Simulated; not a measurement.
# BP (honeycomb monolayer): band gap by G0W0 on PBE

How far does one-shot GW move the PBE gap of BP (honeycomb monolayer)?

Calculated with an electronic-structure code; PBE, then G0W0 on it, plane waves, PAW.

## Step 1: The structure

The cell holds 2 atoms: 1 B and 1 P. Its edges and angles: a = 3.206 Å, b = 3.206 Å, c = 23.200 Å, α = 90.0°, β = 90.0°, γ = 120.0°. Vacuum lies along c.

The structure was relaxed with PBE-D3(BJ). The runs that relaxed it are not among those shown. The default PAW set here is soft_2. Its files were made with PBE. The Coulomb interaction is cut off across the vacuum.

## Step 2: Bands along the symmetry lines

Levels along a band path, at the cheap level, show where the edges lie and whether the meshes to come will hold them.

This step: DFT, PBE, plane waves, PAW.

The input, input.yaml:

```yaml
crystal:
  lattice:
    - [3.2060153486, 0.0, 0.0]
    - [-1.6030076743, 2.7764907368, 0.0]
    - [0.0, 0.0, 23.2]
  atoms:
    - { symbol: B, position: [0.3333333333, 0.6666666667, 0.5] }
    - { symbol: P, position: [0.6666666667, 0.3333333333, 0.5] }
  periodic: [true, true, false]
kpoints:
  mp_grid: { grid: [9, 9, 1] }
  band_path:
    path:
      - [0, 0, 0]
      - [0.5, 0, 0]
      - [0.3333333333333, 0.3333333333333, 0]
      - [0, 0, 0]
    npoints: 10
hamiltonian:
  xc: pbe
scf:
  occupations: { method: fermi_dirac, width: 0.02 }
  n_extra_bands: 4
output:
  eigenvalues: true
  write_density: true
  write_potential: true
  elf: true
  volumetric_format: npy
```

Started as:

```bash
dft run input.yaml --threads 4 --pin off --max-ram 17510MiB --backend cpu --events-out ev --progress --plain --runs-dir out
```

Numbers of over 12 decimals in the logs are rounded to 6 here.

What it wrote:

```text
scf.n_extra_bands = 4 over 4 filled bands (N_el = 8.0): the run solves 8 bands
Engine: dft, aarch64-unknown-linux-gnu
Pseudopotentials: kind: paw
Pseudopotential: B, paw, valence charge 3, recommended cutoff 420 eV (normal), B.paw
Pseudopotential: P, paw, valence charge 5, recommended cutoff 420 eV (normal), P.paw
Functional definition: PBE
  parameter kappa = 0.804
  parameter beta = 0.066725
  exchange = pbe_x(kappa = kappa, mu = beta*pi^2/3)
  correlation = pbe_c(beta = beta)
Crystal: 2 atoms, lattice volume = 206.514 Å³
Basis set: ecut = 420 eV, 4085 PW (Γ)
Bands: 8, of which v1, the nominal top of the filled ones, is band 4 counted from 1 (3 counted from 0)
Symmetry: 12 space group operations
Space group: P-6m2 (ITA 187), of the structure as read, at distance tolerance 5.9e-5 Å
k-points: 12 of 81 (time reversal used)
Non-local potential: B, projectors of the file, l = 0: 2, l = 1: 2, l = 2: 1
Non-local potential: P, projectors of the file, l = 0: 2, l = 1: 2, l = 2: 2
PAW form: soft (Blöchl's): semilocal exchange-correlation on the pseudo side does not see the compensation charge
PAW one-centre angular grid: B, 110 points (default); XC on 64 Gauss nodes
PAW one-centre angular grid: P, 110 points (default); XC on 64 Gauss nodes
Initial density: superposition of atomic densities (neutral atoms: chi_scale 0, normalization atom), corrected by the library's trained network
Initial wavefunctions: pseudopotential atomic-orbital guess
Functional: x = pbe(κ = 0.804, μ = 0.219515), c = pbe(β = 0.066725)
SCF iter   1: F=—  HF=-911.680784 eV  |F-HF|=—  |Δ(HF+E_count)|=         —  Δρ=8.27e-4  dr2=1.57e-3  ethr=1.77e-3  ⟨swp⟩=10.2  Hψ=1206  notcnv=0
preconditioner: auto → none  [insulator: Δε(μ)=0.857 eV  Ē_g=11.237 eV  σ=0.020 eV  W_gap=1.00  n_scr=10 (ndim 8)  ℏωp=7.3 eV  f_vac=0.779  D(μ)=0.00/eV (n_scr^D=0)  ε∞_Penn≈1.4]
SCF iter   2: F=—  HF=-911.681865 eV  |F-HF|=—  |Δ(HF+E_count)|=   1.08e-3  Δρ=3.14e-4  dr2=2.07e-4  ethr=1.96e-5  ⟨swp⟩=4.1  Hψ=379  notcnv=0
SCF iter   3: F=—  HF=-911.682216 eV  |F-HF|=—  |Δ(HF+E_count)|=   3.51e-4  Δρ=1.19e-4  dr2=2.44e-5  ethr=2.58e-6  ⟨swp⟩=3.1  Hψ=198  notcnv=0
SCF iter   4: F=—  HF=-911.682268 eV  |F-HF|=—  |Δ(HF+E_count)|=   5.27e-5  Δρ=2.02e-5  dr2=1.00e-6  ethr=3.05e-7  ⟨swp⟩=3.5  Hψ=232  notcnv=0
SCF iter   5: F=—  HF=-911.682271 eV  |F-HF|=—  |Δ(HF+E_count)|=   2.32e-6  Δρ=9.98e-6  dr2=2.96e-7  ethr=1.25e-8  ⟨swp⟩=3.1  Hψ=207  notcnv=0
SCF iter   6: F=-911.682270 eV  HF=-911.682270 eV  |F-HF|=3.22e-9  |Δ(HF+E_count)|=   8.63e-8  Δρ=2.34e-6  dr2=1.42e-8  ethr=1.25e-9  ⟨swp⟩=6.6  Hψ=496  notcnv=0
SCF 1 converged in 6 iterations: F = -911.682270 eV  dr2 = 1.42e-8
  greatest PAW one-centre occupation: 0.776 electrons in one spin orbital (limit 2), on the P atom at site 1 (counted from 0), in its partial waves of l = 0
NSCF: frozen V_eff on 31 k-points
WARN: The output density's exchange-correlation potential varies sharply where the density is thin. Do not read a vacuum level from v_tot or v_xc, or from such a field of the output density. On a cell that repeats whose density bears no net charge and no dipole along the vacuum's axis use v_es (v_loc + v_h of the components); under efield.dipole_correction with no amplitude use v_es + v_field, which holds any externa [...]
SCF converged after 6 iterations
Free energy (F): -911.682270 eV
Harris-Foulkes:  -911.682270 eV  (|F-HF|=3.22e-9)
Internal energy: -911.682270 eV  (E = F + TS)
E sigma→0 (E₀):  -911.682270 eV
Fermi energy:    -4.666870 eV
--- Per-component energies (eV) ---
  E_band       = -89.149872
  E_kinetic    = 118.725689
  E_local      = -3446.587489  (includes V_loc(G=0)·N_el)
  E_nonlocal   = 45.994282
  E_hartree    = 1650.539953
  E_xc         = -93.092461
  E_vxc        = -98.025149  (∫ρ·V_xc dr)
  E_paw        = -648.107078  (= ΣΔE_a)
  E_vpaw       = -10.335710  (= ΣTr[D̂ρ^β])
  E_aug_tail   = 0.000000  (compensation charges beyond the density's cutoff)
  E_ewald      = 1460.844833
  E_smearing   = -0.000000  (= −TS)
  E_closure    = -0.000000  (closes the sum)
  Σ components = -911.682270   (vs F -911.682270, Δ=0.00e0)
--- Band table (eV; the first three rows and the last of 12) ---
  k-point 0: bands = ["-18.8291", "-9.2790", "-6.7713", "-6.7713", "-1.3635 (-1.3636°)", "-0.4444", "-0.4444", "-0.2390"]
  k-point 1: bands = ["-18.6411", "-9.0747", "-7.6762", "-7.1168", "-1.1647 (-1.1648°)", "-0.7337 (-0.7338°)", "-0.0034", "0.3010"]
  k-point 2: bands = ["-18.0869", "-9.5734", "-8.4712", "-7.8015", "-1.4153", "-0.3953 (-0.3954°)", "0.5299", "0.7545"]
  k-point 11: bands = ["-15.3797", "-13.0394", "-11.4045", "-5.1102", "-4.2236", "1.2639", "2.1878", "3.3510"]
  ° read free of the cell's end (the report's vacuum.weakly_bound_levels)
```

Elapsed: 1.5 s, on 4 threads of Arm Neoverse V2, shared host; peak memory 0.41 GiB.

Reading the cycles: dr2 is the Hartree energy of the density residual (eV), the measure of convergence; HF is the Harris–Foulkes estimate of the energy, which meets the free energy F at convergence.

Numbers from this step:

```yaml
filled_bands: 4
gap: 0.8866 eV
valence_top_at: K
conduction_bottom_at: K
least_direct_gap: 0.8866 eV
cell_height: 23.2 Å
thickness_between_outer_atoms: 0 Å
ionisation_potential_top_face: 5.110 eV
electron_affinity_top_face: 4.224 eV
```

The gap is direct, at (0.333, 0.333, 0.000).

The electronic bands at the labelled points (eV, zero at the top of the highest nominally filled band; v1 is the highest filled band, c1 the lowest empty one):

```
  point      v4     v3     v2     v1    c1    c2    c3    c4
      Γ  -13.72  -4.17  -1.66  -1.66  3.75  4.67  4.67  4.87
halfway  -12.78  -4.98  -3.15  -2.86  3.55  4.95  5.13  6.08
      M  -10.91  -8.35  -3.66  -1.06  1.47  2.86  7.84  8.79
halfway  -10.67  -8.15  -5.02  -0.72  1.38  4.85  7.54  8.05
      K  -10.27  -7.93  -6.29   0.00  0.89  6.37  7.30  8.46
halfway  -12.48  -5.30  -3.80  -2.82  4.57  4.84  5.39  6.44
      Γ  -13.72  -4.17  -1.66  -1.66  3.75  4.67  4.67  4.87
```

The electronic bands as a text plot (rows in eV, shown from -8.0 to 4.9 only):

```
    4.6 |+++++  ++                 +                +++++++++++++
    4.1 |   ++++++  ++            +                      +++++++
    3.5 |+++      ++++          ++                ++            +
    3.0 |             ++++++++++
    2.5 |               ++                     +++
    1.9 |                 ++                 ++
    1.4 |                   ++++++++++     ++
    0.8 |                             +++++
    0.3 |
   -0.2 |                            ********
   -0.8 |                      ******        **
   -1.3 |                 *****
   -1.8 |*****          **                     ***         ******
   -2.4 |   ******    **                          **     ****
   -2.9 |         ****                              *****
   -3.4 |     ****    ********                        *****
   -4.0 |*********            **                    **     ******
   -4.5 |                       ***               **  ***
   -5.1 |         **               *           ***  **
   -5.6 |                           **       **
   -6.1 |           **                *******     **
   -6.7 |             **                       ***
   -7.2 |
   -7.7 |               **            *********
         Γ                   M           K                      Γ
```

Valence density in the ca plane at fractional y = 0.333, with atoms of P within 0.2 Å of it. It is the smooth field of the valence electrons, not physical close to the nuclei.

Ten even steps from '0' (0.00 e/Å³) to '9' (0.74 e/Å³), each cell a mean:
```
00000000000000000002589852000000000000000000
00000000000000000013775773100000000000000000
00000000000000000013751473100000000000000000
00000000000000000003686873100000000000000000
00000000000000000002489852000000000000000000
00000000000000000001256531000000000000000000
00000000000000000001245421000000000000000000
00000000000000000001356531000000000000000000
```
Columns run along c (16.0 Å, from fractional 0.16 to 0.84 of the cell), rows up along a (3.2 Å). Atoms in or near the plane, at fractional coordinates: P at (0.50, 0.67).

ELF in the ca plane at fractional y = 0.333, with atoms of P within 0.2 Å of it. It is the smooth field of the valence electrons, not physical close to the nuclei.

Values, 5 rows by 16 columns, each cell a mean:
```
0.00 0.00 0.00 0.00 0.00 0.03 0.38 0.73 0.68 0.58 0.11 0.00 0.00 0.00 0.00 0.00
0.00 0.00 0.00 0.00 0.00 0.07 0.53 0.57 0.26 0.71 0.20 0.01 0.00 0.00 0.00 0.00
0.00 0.00 0.00 0.00 0.00 0.04 0.39 0.73 0.67 0.60 0.12 0.00 0.00 0.00 0.00 0.00
0.00 0.00 0.00 0.00 0.00 0.01 0.14 0.53 0.63 0.28 0.03 0.00 0.00 0.00 0.00 0.00
0.00 0.00 0.00 0.00 0.00 0.01 0.13 0.52 0.62 0.27 0.03 0.00 0.00 0.00 0.00 0.00
```
Columns run along c (16.0 Å, from fractional 0.16 to 0.84 of the cell), rows up along a (3.2 Å). Atoms in or near the plane, at fractional coordinates: P at (0.50, 0.67).

## Step 3: One-shot GW

G0W0 replaces the xc potential by the self-energy, built once from these orbitals. Only a window of levels is corrected, while the sums run over the empty bands that the input names.

This step: G0W0 on PBE, plane waves, PAW.

input.yaml, the sections that differ from step 2:

```yaml
kpoints:
  mp_grid: { grid: [6, 6, 1] }
scf:
  occupations: { method: fixed }
  convergence: { dr2_threshold: 1.0e-10 }
gw:
  n_empty_bands: 245
  ecut_chi: 65.0
  qp_bands: [v2, c2]
  qp_kpoints: band_edges
  screening: { model: contour_deformation }
# crystal, hamiltonian: as in step 2
# output: removed
```

What it wrote:

```text
[...]
Crystal: 2 atoms, lattice volume = 206.514 Å³
Basis set: ecut = 420 eV, 4085 PW (Γ)
Bands: 8, of which v1, the nominal top of the filled ones, is band 4 counted from 1 (3 counted from 0)
[... 1 set-up line as in the run before ...]
[...]
k-points: 7 of 36 (time reversal used)
[...]
SCF iter   1: F=—  HF=-911.670449 eV  |F-HF|=—  |Δ(HF+E_count)|=         —  Δρ=6.71e-4  dr2=9.72e-4  ethr=1.77e-3  ⟨swp⟩=6.9  Hψ=477  notcnv=0  defer=13
[...]
SCF iter   8: F=-911.672227 eV  HF=-911.672227 eV  |F-HF|=1.89e-11  |Δ(HF+E_count)|=  3.36e-10  Δρ=1.06e-7  dr2=2.91e-11  ethr=1.25e-12  ⟨swp⟩=11.1  Hψ=506  notcnv=0
SCF 1 converged in 8 iterations: F = -911.672227 eV  dr2 = 2.91e-11
[...]
NSCF: frozen V_eff on 7 k-points
G₀W₀ screening: q 1/7
[... further progress lines ...]
SCF converged after 8 iterations
Free energy (F): -911.672227 eV
[...]
Internal energy: -911.672227 eV  (E = F + TS)
E sigma→0 (E₀):  -911.672227 eV
Fermi energy:    -5.103497 eV
[...]
--- Band table (eV; the first three rows and the last of 7) ---
[...]
° read free of the cell's end (the report's vacuum.weakly_bound_levels)
--- G₀W₀: contour deformation, 7 samples at zero and on the imaginary axis and 2 off it, 36 q-points, 245 empty bands' worth ---
  eigenvalues of the whole cell's RPA ε∞ on this k-mesh (on a slab, of 1 + 4πα/V) = 1.1059, 7.4975, 7.4975; static W/v taken at q = 0 is 0.379764
  bands read: the sum over 249 bands ends inside a degenerate multiplet in 1 slot, whose members it reads at an even weight; the widest, k=0: bands 249 to 250 (counted from 1) at 1/2 each
  gw.qp_kpoints: band_edges: 5 of 7 stored k-points solved, in 1 pass; an edge of the gap read off the rows below is read off those points alone
    valence top: of the k-points left out ik 5 came nearest to being solved in a further pass, in band 4 (counted from 1, as in the quasiparticle table): it holds the edge there only if its correction is more favourable than any solved in that band by at least 1.244 eV; those differ by 0.059 eV
    conduction bottom: of the k-points left out ik 5 came nearest to being solved in a further pass, in band 5 (counted from 1, as in the quasiparticle table): it holds the edge there only if its correction is more favourable than any solved in that band by at least 0.857 eV; those differ by 0.525 eV
  `?` marks the rows in doubt; gw_qp.tsv's column doubts and the gw_qp event give each row's grounds
    ik  band        ε_KS         Σx   Σc(E_QP)       V_xc       Z   E_QP_lin       E_QP  E_QP is
     0     3     -6.7731   -17.7766     2.4241   -15.1557  0.6153    -6.9754    -6.9700  root
     0     4     -6.7731   -17.7766     2.4241   -15.1557  0.6153    -6.9754    -6.9700  root
     0     5     -1.3635    -1.6741    -2.5559    -4.2272  0.6979    -1.3663    -1.3663  root
     0     6     -0.4441    -7.7321    -4.9176   -13.2403  0.6066     0.2242     0.1465  root
     1     3     -8.5732   -18.1907     3.0894   -14.8823  0.5774    -8.8006    -8.7922  root ?
     1     4     -7.4519   -17.7577     2.6263   -14.9108  0.6072    -7.6799    -7.6725  root
     1     5     -1.1504    -6.7120    -4.4115   -11.6141  0.6218    -0.6133    -0.6598  root
     1     6     -0.7532    -2.4866    -2.8415    -5.4155  0.6842    -0.6649    -0.6658  root
     2     3     -8.3990   -17.9539     3.0049   -14.6988  0.5913    -8.6583    -8.6492  root ?
     2     4     -7.5116   -14.0229     2.3494   -11.4297  0.5507    -7.7671    -7.7554  root ?
     2     5     -1.9297    -7.7195    -4.5245   -12.7658  0.6209    -1.3552    -1.4080  root
     2     6     -1.5736    -6.7953    -4.6300   -11.7033  0.5436    -1.2869    -1.2956  root ?
     3     3     -8.7677   -18.0612     3.1590   -14.6396  0.5899    -9.0412    -9.0303  root ?
     3     4     -6.1693   -13.6963     1.4373   -12.0261  0.5980    -6.4107    -6.4021  root ?
     3     5     -3.6466    -7.1434    -3.4685   -10.8953  0.6204    -3.3511    -3.3632  root
     3     6     -2.2546    -7.7612    -4.4448   -12.7145  0.6177    -1.7022    -1.7461  root
     6     3    -11.4057   -17.5919     4.1331   -13.2481  0.5076   -11.6270   -11.6165  root ?
     6     4     -5.1035   -13.7066     0.7816   -12.7406  0.6161    -5.2925    -5.2880  root
     6     5     -4.2294    -7.4939    -3.2327   -11.0234  0.6183    -3.9194    -3.9325  root
     6     6      1.2638    -3.4281    -4.1954    -7.7916  0.6771     1.4339     1.4318  root
```

Run time: 29 s. Hardware: 4 threads; peak memory 1.4 GiB.

Numbers from this step:

| Property | Result |
| --- | --- |
| bands summed | 249 |
| plane waves in the screening matrix | 235 |
| q-points in the mesh | 36 |
| G0W0 gap on the mesh | 1.356 eV |
| k of the valence top | 0.3333, 0.3333, 0 |
| k of the conduction bottom | 0.3333, 0.3333, 0 |
| starting gap on the mesh | 0.8741 eV |
| Z at the valence top | 0.6161 |
| Z at the conduction bottom | 0.6183 |
| least direct G0W0 gap on the computed points | 1.356 eV |

The gap on the mesh goes from 0.87 eV to 1.36 eV, a correction of +0.48 eV. Between the two edge states, bare exchange in place of the xc potential would open the gap by 4.50 eV, and correlation takes back 4.01 eV.

Limits: finite bands, cutoff and mesh; coarse mesh for a sheet. v1 is the top filled band, c1 the lowest empty one. Levels before and after the correction, in eV, zero at the valence-band top of each column:

|  | conduction bottom | valence top |
| --- | --- | --- |
| Kohn-Sham | 0.87 | 0.00 |
| G0W0 | 1.36 | 0.00 |

```
                        level  occupation  energy (eV)
Kohn-Sham  (0.333 0.333 0) v2           2       -6.302
Kohn-Sham  (0.333 0.333 0) v1           2        0.000
Kohn-Sham  (0.333 0.333 0) c1           0        0.874
Kohn-Sham  (0.333 0.333 0) c2           0        6.367
     G0W0  (0.333 0.333 0) v2           2       -6.329
     G0W0  (0.333 0.333 0) v1           2        0.000
     G0W0  (0.333 0.333 0) c1           0        1.355
     G0W0  (0.333 0.333 0) c2           0        6.720
```

The parts of the quasiparticle energy at the two band edges (eV; QP = start + Σx + Σc − Vxc):

| run | edge | start | Σx | Σc | Vxc | Z | QP |
| --- | --- | --- | --- | --- | --- | --- | --- |
| G0W0 | valence top | -5.10 | -13.71 | 0.78 | -12.74 | 0.62 | -5.29 |
| G0W0 | conduction bottom | -4.23 | -7.49 | -3.23 | -11.02 | 0.62 | -3.93 |

## Step 4: Summary of results

| Quantity | Value |
| --- | --- |
| PBE gap | 0.89 eV, direct |
| G0W0 gap on the mesh | 1.36 eV, from k = (0.333, 0.333, 0.000) to k = (0.333, 0.333, 0.000) |
| GW settings | 6×6×1 mesh, 245 empty bands, screening to 65 eV |
| known limits | not at the basis limit; coarse mesh for a sheet |

The correction moves the gap on the mesh from 0.87 eV to 1.36 eV (+0.48 eV): the valence edge shifts by −0.18 eV and the conduction edge by +0.30 eV on the run's own scale; in a sheet such absolute shifts are far from their band limit. Z is 0.62 and 0.62 at the edges, low enough that weight is lost to satellites. The GW step took 29 s, about 19 times the 1.5 s of the PBE step. The run is at finite bands, cutoff and mesh; with a second rung (105 bands and 36 eV gave 1.35 eV, 249 bands and 65 eV 1.36 eV), a line in one over the bands estimates the limit at 1.36 eV on this mesh. The mesh in the plane is coarse for a sheet; gap and any exciton binding can still move on denser ones.

[Paths, hosts, dates, memory and timing lines, banners, echoed tables and standing remarks are left out of the program output.]

[Logs are printed without paths, hosts, clocks, repeated set-up lines and the standing remarks that a program may print on its own settings, such as how far it seeks lower states.]

[Runs of the session that timed out or met a known fault of the program may be left out.]

[Cells called generated may have been cut or substituted from an entry of the Crystallography Open Database or the Materials Project.]

[Hosts, paths, dates, database ids (printed as entryN), source tags and the programs' standing remarks are cut or masked in the printed files.]
